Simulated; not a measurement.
# LiAlF4: complex band structure

A new crystal, LiAlF4: structure, gap and complex bands. It is built by putting Li for Rb in the RbAlF4 structure of space group P4/mmm, with the volume rescaled by atomic radii. The parent structure comes from the Materials Project.

Calculated with an electronic-structure code; LDA DFT, plane waves, PAW files, in the first sound run; inputs show where later runs differ.

This is a report of a sequence of runs, with most program output left out.

The structure was built from a prototype and need not be the compound's stable phase.

## 1. Set-up

Symmetry: P4/mmm, No. 123, tetragonal system. The conventional cell has a = 3.184 Å, b = 3.184 Å, c = 5.478 Å, α = 90.00°, β = 90.00°, γ = 90.00°. Nearest to Li lie 8 F at 2.55 Å. Nearest to Al lie 6 F at 1.54 to 1.59 Å. F has 1 Al at 1.54 Å nearest. Nearest to F lie 2 Al at 1.59 Å. It derives from RbAlF4. Li for Rb in the RbAlF4 structure of space group P4/mmm. Farther neighbours and most contacts between anions are not listed.

## 2. Relaxing the new crystal

The substituted atoms don't fit the parent's cell, so cell and atoms relax together. A small smearing keeps the run stable in case the gap closes on the way.

The input, input.yaml:

```yaml
crystal:
  lattice:
    - [3.1844411503, 0.0, 0.0]
    - [0.0, 3.1844411503, 0.0]
    - [0.0, 0.0, 5.478222217]
  atoms:
    - { symbol: Li, position: [0.0, 0.0, 0.0] }
    - { symbol: Al, position: [0.5, 0.5, 0.5] }
    - { symbol: F, position: [0.5, 0.5, 0.78163173] }
    - { symbol: F, position: [0.5, 0.5, 0.21836827] }
    - { symbol: F, position: [0.5, 0.0, 0.5] }
    - { symbol: F, position: [0.0, 0.5, 0.5] }
kpoints:
  mp_grid: { grid: [6, 6, 4] }
scf:
  occupations: { method: gaussian, width: 0.03 }
hamiltonian:
  xc: lda
output:
  forces: true
  stress: true
relax:
  f_tol: 0.02
  max_steps: 60
  cell: {}
```

Run with:

```console
dft run input.yaml --threads 2 --pin off --max-ram 4096MiB --backend cpu --events-out ev --progress --plain --runs-dir out
```

Elapsed: 15 s, on 2 threads of Intel Xeon Platinum 8488C (Sapphire Rapids), shared host; peak memory 0.4 GiB; 28 s of CPU time.

The steps of the relaxation:

```csv
step,energy less that of the first step (eV),largest force component (eV/Å),pressure (GPa),volume (Å³)
1,0.0000,8.2683,59.17,55.55
2,-1.8022,4.4130,31.09,60.40
3,-2.7070,1.3724,4.59,67.94
4,-2.7565,0.1648,1.52,67.76
5,-2.7693,0.1229,-1.26,69.20
6,-2.7769,0.0132,0.19,68.60
7,-2.7765,0.0013,0.01,68.68
8*,-3.0614,0.0298,6.10,68.68
9,-3.1120,0.0250,1.94,71.55
10,-3.1088,0.0226,0.15,73.06
11,-3.1073,0.0057,0.00,73.22
12*,-3.1467,0.0017,0.30,73.22
13,-3.1453,0.0049,-0.01,73.52
14*,-3.1468,0.0049,0.00,73.52
```

Relaxation steps marked * repeat the geometry before them on a plane-wave basis chosen anew for their cell, so energy and pressure can jump there.

Forces are held to the 16 operations that the run works with; a distortion that breaks them can't arise in this run.

```csv
"conventional cell, symmetrised",before,after,change
a (Å),3.184,3.514,+10.3 %
b (Å),3.184,3.514,+10.3 %
c (Å),5.478,5.955,+8.7 %
volume (Å³/atom),9.26,12.25,+32.3 %
```

The atoms that moved most (Å, as changes of fractional coordinates times the final cell):

| atom | dx | dy | dz | length |
| --- | --- | --- | --- | --- |
| F4 | 0.000 | 0.000 | -0.095 | 0.095 |
| F3 | 0.000 | 0.000 | 0.095 | 0.095 |

The relaxed structure:

```xyz
6
Lattice="3.5136 0.0000 0.0000 0.0000 3.5136 0.0000 0.0000 0.0000 5.9549" Properties=species:S:1:pos:R:3 pbc="T T T"
Li    0.0000    0.0000    0.0000
Al    1.7568    1.7568    2.9775
F     1.7568    1.7568    4.7491
F     1.7568    1.7568    1.2058
F     1.7568    0.0000    2.9775
F     0.0000    1.7568    2.9775
```

This step gave:

```
free energy  : -3897.3268 eV
Fermi energy : 2.735 eV
pressure     : 0.002989 GPa
```

The largest force component on a free atom ends at 0.0049 eV/Å.

## 3. Band edges

The energy window and the wavevectors of the next steps follow from the band edges, so these are searched first, off the mesh as well.

The input, input.yaml:

```yaml
crystal:
  lattice:
    - [3.5136175894, 0.0, 0.0]
    - [0.0, 3.5136175894, 0.0]
    - [0.0, 0.0, 5.9549105078]
  atoms:
    - { symbol: Li, position: [0.0, 0.0, 0.0] }
    - { symbol: Al, position: [0.5, 0.5, 0.5] }
    - { symbol: F, position: [0.5, 0.5, 0.7975052322] }
    - { symbol: F, position: [0.5, 0.5, 0.2024947678] }
    - { symbol: F, position: [0.5, 0.0, 0.5] }
    - { symbol: F, position: [0.0, 0.5, 0.5] }
kpoints:
  mp_grid: { grid: [8, 8, 4] }
  band_path: { path: [VBM, CBM], npoints: 30 }
scf:
  occupations: { method: fixed }
hamiltonian:
  xc: lda
output:
  eigenvalues: true
  write_potential: true
  write_density: true
  volumetric_format: npy
  elf: true
```

Wall time 4.7 s (2 threads); peak memory 0.4 GiB.

This step gave:

| Quantity | Value |
| --- | --- |
| free energy | -3897.3272 eV |
| Fermi energy | -0.1446 eV |
| gap on the k-mesh | 5.760 eV |
| gap on path | 5.760 eV, by band count; negative where bands overlap |
| direct gap on path | 6.095 eV |
| edge places on path | 0, 1.185 1/A along the path |

The electronic bands at the labelled points (eV, zero at the Fermi level (highest filled level under fixed occupations); v1 is the highest filled band, c1 the lowest empty one):

```csv
point,v4,v3,v2,v1,c1
VBM,-1.14,-0.49,0.00,0.00,9.68
halfway,-1.01,-0.89,-0.20,-0.05,7.32
CBM,-0.63,-0.61,-0.61,-0.34,5.76
```

Electrostatic potential energy in the ac plane at fractional y = 0.500, with atoms of Al and F within 0.2 Å of it. With pseudopotentials it is smooth inside the atoms' cores, unlike the true potential.

Ten even steps from '0' (-42 eV) to '9' (8 eV), each cell a mean:
```
99999999999999
99999987899999
99999632479999
99998300149999
99997200038999
99998410159999
99999743589999
99998776788999
67887655567887
12676566656752
00265678755620
00265678755520
01475567656741
56887655567886
99998766678999
99999854689999
99998410259999
99997200038999
99997300038999
99999521269999
99999976799999
99999999999999
99999999999999
```
Columns run along a (3.5 Å; values clipped at the 3rd and 97th percentile), rows up along c (6.0 Å). Atoms in or near the plane, at fractional coordinates: Al at (0.50, 0.50), F at (0.50, 0.80), F at (0.50, 0.20), F at (0.00, 0.50).

Valence density in the ac plane at fractional y = 0.500, with atoms of Al and F within 0.2 Å of it. It is the smooth field of the valence electrons, not physical close to the nuclei.

Ten even steps from '0' (0 e/Å³) to '9' (13 e/Å³), each cell a mean:
```
00000000000000
00000000000000
00000123200000
00000268520000
00000379620000
00000246410000
00000012100000
00000000000000
10000000000000
42100000000013
96200000000137
96200000000137
53100000000014
11000000000001
00000000000000
00000011100000
00000135310000
00000379620000
00000379620000
00000134310000
00000001000000
00000000000000
00000000000000
```
Columns run along a (3.5 Å), rows up along c (6.0 Å). Atoms in or near the plane, at fractional coordinates: Al at (0.50, 0.50), F at (0.50, 0.80), F at (0.50, 0.20), F at (0.00, 0.50).

ELF in the ac plane at fractional y = 0.500, with atoms of Al and F within 0.2 Å of it. It is the smooth field of the valence electrons, not physical close to the nuclei.

Ten even steps from '_' (0.01) to '@' (0.81), each cell a mean:
```
________..::------::..______
____..--++##%%%%%%##++--..__
____::**%%@@@@@@@@@@%%++::__
____--##@@@@%%##%%@@@@**::__
____::**@@@@##++%%@@%%++..__
____..==%%@@%%%%@@@@##--____
....__..++%%@@@@@@%%==..__..
**++::..::**%%@@%%++....--++
@@%%**--..::====--....==##@@
@@@@@@##::__________--##@@@@
**%%@@@@==__________**@@@@##
++%%@@@@==__________**@@@@##
%%@@@@%%--__________==%%@@@@
@@@@##--....::--::....==%%@@
##**--..::++%%%%##==....--**
::..__..==%%@@@@@@##--____::
______--##@@@@%%@@@@##::____
____::**@@@@##++%%@@%%++..__
____--##@@@@%%**%%@@@@**::__
____::**@@@@@@@@@@@@%%++::__
____..==**%%@@@@@@%%**--..__
______..::--======--::..____
____________________________
```
Columns run along a (3.5 Å), rows up along c (6.0 Å). Atoms in or near the plane, at fractional coordinates: Al at (0.50, 0.50), F at (0.50, 0.80), F at (0.50, 0.20), F at (0.00, 0.50).

The searched edges give 5.76 eV, as on the mesh.

## 4. Decaying states in the gap, plane (110), k-mesh 4×10×10

This step: LDA DFT, plane waves, PAW files; complex bands by layer matching along the plane's normal.

The same crystal is laid in a cell whose first two vectors span the (110) plane (indices of the standard conventional cell, whose axes can be ordered otherwise than in the bulk input). At fixed energy and wavevector in the plane the solver finds all kz, real and complex. A few wavevectors are listed, (0, 0), (0, -0.0625) and (0.5, 0) in units of the plane's reciprocal vectors; the slowest state needn't be among them.

The input, input.yaml:

```yaml
crystal:
  lattice:
    - [5.954910508, 0.0, 0.0]
    - [0.0, 4.969005648, 0.0]
    - [0.0, 2.484502824, 2.484502824]
  atoms:
    - { symbol: Li, position: [0.0, 0.0, 0.0] }
    - { symbol: Al, position: [0.5, 0.5, 0.0] }
    - { symbol: F, position: [0.7975052322, 0.5, 0.0] }
    - { symbol: F, position: [0.2024947678, 0.5, 0.0] }
    - { symbol: F, position: [0.5, 0.0, 0.5] }
    - { symbol: F, position: [0.5, 0.5, 0.5] }
kpoints:
  mp_grid: { grid: [4, 10, 10] }
scf:
  occupations: { method: fixed }
hamiltonian:
  xc: lda
output:
  eigenvalues: true
  transmission:
    leads: [[0, 0]]
    kpoints: [[0.0, 0.0], [0.0, -0.0625], [0.5, 0.0]]
    e_range: [-1.0, 6.76]
    de: 0.16
```

It took 47 s on 2 threads; peak memory 0.76 GiB; 92 s of CPU time.

This step gave:

```yaml
free_energy: -3897.3270 eV
level_to_which_the_leads_are_filled: 2.880 eV from the Fermi level
decay_constant_at_the_filling_level_zone_centre: 0.5437 Å⁻¹
decay_constant_at_the_filling_level_slowest_listed_point: 0.5437 Å⁻¹
```

K parallel (0, 0); values up to 1.5 1/Å, a degenerate pair printed once or twice; energies at which all values exceed this have no row. Im kz of the slowest decaying states against energy, zero at the highest filled level on the SCF mesh:

```
energy (eV)  decay 1 (Å⁻¹)  decay 2 (Å⁻¹)  decay 3 (Å⁻¹)  decay 4 (Å⁻¹)
     -1.000          0.115          0.260          0.275          0.703
     -0.520          0.140          0.221          0.296          0.405
     -0.040          0.376          0.408          0.562          0.613
      0.440          0.466          0.494          0.666          0.761
      0.920          0.502          0.564          0.727          0.931
      1.560          0.533          0.626          0.769          0.968
      2.040          0.545          0.659          0.784          0.978
      2.520          0.547          0.685          0.789          0.978
      3.000          0.540          0.705          0.788          0.971
      3.480          0.521          0.720          0.783          0.959
      3.960          0.489          0.732          0.776          0.944
      4.440          0.439          0.740          0.768          0.924
      4.920          0.365          0.745          0.760          0.890
      5.560          0.187          0.747          0.748          0.831
      6.040          0.737          0.747          0.783          0.836
      6.520          0.724          0.729          0.743          0.802
```

K parallel (0, -0.0625); values up to 1.5 1/Å, a degenerate pair printed once or twice; energies at which all values exceed this have no row. Im kz of the slowest decaying states against energy, zero at the highest filled level on the SCF mesh:

```
energy (eV)  decay 1 (Å⁻¹)  decay 2 (Å⁻¹)  decay 3 (Å⁻¹)  decay 4 (Å⁻¹)
      -1.00         0.0866          0.258          0.273          0.707
      -0.68         0.0932          0.360          0.770           1.01
      -0.36          0.108          0.222          0.389          0.429
      -0.04          0.380          0.421          0.594          0.606
       0.28          0.457          0.464          0.682          0.700
       0.60          0.485          0.522          0.723          0.837
       0.92          0.507          0.565          0.751          0.932
       1.08          0.517          0.583          0.762          0.945
       1.40          0.532          0.613          0.778          0.963
       1.72          0.543          0.638          0.789          0.974
       2.04          0.550          0.659          0.795          0.979
       2.36          0.553          0.677          0.797          0.980
       2.68          0.552          0.692          0.797          0.977
       3.00          0.546          0.704          0.794          0.972
       3.32          0.535          0.715          0.790          0.965
       3.64          0.519          0.724          0.785          0.956
       3.96          0.496          0.731          0.779          0.945
       4.28          0.465          0.737          0.774          0.932
       4.60          0.426          0.742          0.768          0.918
       4.76          0.402          0.743          0.765          0.904
       5.08          0.343          0.746          0.758          0.876
       5.40          0.262          0.747          0.752          0.847
       5.72          0.116          0.745          0.747          0.817
       6.04          0.738          0.746          0.784          0.837
       6.36          0.729          0.744          0.750          0.815
       6.68          0.712          0.720          0.741          0.791
```

K parallel (0.5, 0); values up to 1.5 1/Å, a degenerate pair printed once or twice; energies at which all values exceed this have no row. Table of Im kz of the slowest decaying states by energy, zero at the highest filled level on the SCF mesh:

```
energy (eV)  decay 1 (Å⁻¹)  decay 2 (Å⁻¹)  decay 3 (Å⁻¹)  decay 4 (Å⁻¹)
      -1.00         0.0970         0.0975          0.320          0.336
      -0.68          0.142          0.218          0.388          0.625
      -0.36          0.228          0.264          0.437          0.457
      -0.04          0.390          0.392          0.499          0.536
       0.28          0.474          0.476          0.596          0.750
       0.60          0.507          0.533          0.671          0.851
       0.92          0.531          0.575          0.722          0.934
       1.08          0.541          0.592          0.741          0.971
       1.40          0.558          0.622          0.772           1.04
       1.72          0.572          0.647          0.793           1.09
       2.04          0.582          0.668          0.808           1.08
       2.36          0.590          0.685          0.817           1.07
       2.68          0.595          0.700          0.823           1.06
       3.00          0.598          0.712          0.825           1.04
       3.32          0.597          0.723          0.825           1.02
       3.64          0.594          0.732          0.823          0.966
       3.96          0.587          0.739          0.820          0.910
       4.28          0.578          0.745          0.815          0.855
       4.60          0.564          0.750          0.798          0.809
       4.76          0.556          0.751          0.768          0.805
       5.08          0.536          0.705          0.754          0.798
       5.40          0.511          0.635          0.756          0.791
       5.72          0.481          0.555          0.756          0.783
       6.04          0.444          0.459          0.756          0.774
       6.36          0.332          0.398          0.754          0.765
       6.68         0.0799          0.340          0.752          0.756
```

At the listed wavevectors the last open channel is at -0.04 eV and the next at +5.88 eV on the grid. At +2.84 eV, the grid energy nearest the filling level (the middle of the gap on the SCF mesh), the slowest state at the listed wavevectors decays with κ = 0.544 Å⁻¹, its amplitude falling by e over 1.8 Å. Through 1 nm of this crystal that state's transmission falls by exp(−2 × 0.544 Å⁻¹ × 10 Å) = 1.9e-5.

## 5. Decay over the two-dimensional zone

The listed points could miss the slowest state, so one energy near mid-gap is solved on a mesh of 6×10.

input.yaml, as its differences from that of step 4:

```diff
@@ -20,6 +20,2 @@
   eigenvalues: true
-  transmission:
-    leads: [[0, 0]]
-    kpoints: [[0.0, 0.0], [0.0, -0.0625], [0.5, 0.0]]
-    e_range: [-1.0, 6.76]
-    de: 0.16
+  transmission: { leads: [[0, 0]], kmesh: [6, 10], e_range: [2.88, 2.89], de: 0.05 }
```

Elapsed: 28 s, on 2 threads; peak memory 0.71 GiB; 53 s of CPU time.

This step gave:

- least decay constant on the mesh: 0.5429 Å⁻¹

Slowest decay constant (1/Å; 0 where a channel is open) over k1 and k2. At 2.8800 eV from the Fermi level.

Values, 10 rows by 6 columns:
```
0.660 0.659 0.657 0.655 0.657 0.659
0.642 0.639 0.633 0.630 0.633 0.639
0.621 0.615 0.601 0.593 0.601 0.615
0.604 0.594 0.570 0.557 0.570 0.594
0.597 0.585 0.558 0.543 0.558 0.585
0.604 0.594 0.570 0.557 0.570 0.594
0.621 0.615 0.601 0.593 0.601 0.615
0.642 0.639 0.633 0.630 0.633 0.639
0.660 0.659 0.657 0.655 0.657 0.659
0.675 0.674 0.673 0.672 0.673 0.674
```
Columns: k1 (b1) from -0.5 to 0.333; rows upwards: k2 (b2) from -0.5 to 0.4.

The least value on the mesh is 0.543 Å⁻¹ at +2.88 eV. At that energy the listed points give about 0.543 Å⁻¹ by interpolation, so the mesh holds no clearly slower state.

[end of part 1 of 2]

[Logs are printed without paths, hosts, clocks, repeated set-up lines and the standing remarks that a program may print on its own settings, such as how far it seeks lower states.]

[Hosts, paths, dates, database ids (printed as entryN), source tags and the programs' standing remarks are cut or masked in the printed files.]

[New means built here by substitution; the compound itself may be known and measured.]
